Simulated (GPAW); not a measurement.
Records of electronic-structure calculations.

```
! title: A Ni chain with an S atom bridging one bond: transmission at several levels
! method: GPAW LCAO, PAW setups; Landauer transmission from Green's functions with principal layers (ASE), zero bias (and 1 further level or step)
! program: GPAW 26.7.0
! settings of one run: DZP basis, PBE, grid spacing 0.18 Å, smearing width 0.1 eV, energies (-2, 2, 0.05) eV, broadening 0.0001 eV, 1×1×3 SCF mesh, 11 k-points along the leads, period 10.8 Å, temperature 300 K, bias (0.1, 0.2, 0.5, 1, 1.5, 2) V, collinear spin, starting moments on Ni, summing to 14 μB
! cost: 6 runs, 67 min in all on 1 thread of Intel Xeon 6975P-C (Granite Rapids), shared host (the runs of this entry)
! notes: The geometry was built from estimated bond lengths and not relaxed, so the numbers describe this model structure. The currents use the zero-bias T(E) throughout, which holds only while the bias is small against the distance to the nearest feature. One magnetic start was tried; another order may lie lower.
! conductance: 1.79 G₀
! transmission at the Fermi level, mean of the spins: 1.80
CELL_PARAMETERS angstrom
9.00000 0.00000 0.00000
0.00000 9.00000 0.00000
0.00000 0.00000 30.44000
ATOMIC_POSITIONS crystal
Ni 0.50000 0.50000 0.03548
Ni 0.50000 0.50000 0.10644
Ni 0.50000 0.50000 0.17740
Ni 0.50000 0.50000 0.24836
Ni 0.50000 0.50000 0.31932
Ni 0.50000 0.50000 0.39028
Ni 0.50000 0.50000 0.46124
S 0.68213 0.50000 0.50000
Ni 0.50000 0.50000 0.53876
Ni 0.50000 0.50000 0.60972
Ni 0.50000 0.50000 0.68068
Ni 0.50000 0.50000 0.75164
Ni 0.50000 0.50000 0.82260
Ni 0.50000 0.50000 0.89356
Ni 0.50000 0.50000 0.96452
```

[Logs are printed without paths, hosts, clocks, repeated set-up lines and the standing remarks that a program may print on its own settings, such as how far it seeks lower states.]

[Hosts, paths, dates, database ids (printed as entryN), source tags and the programs' standing remarks are cut or masked in the printed files.]
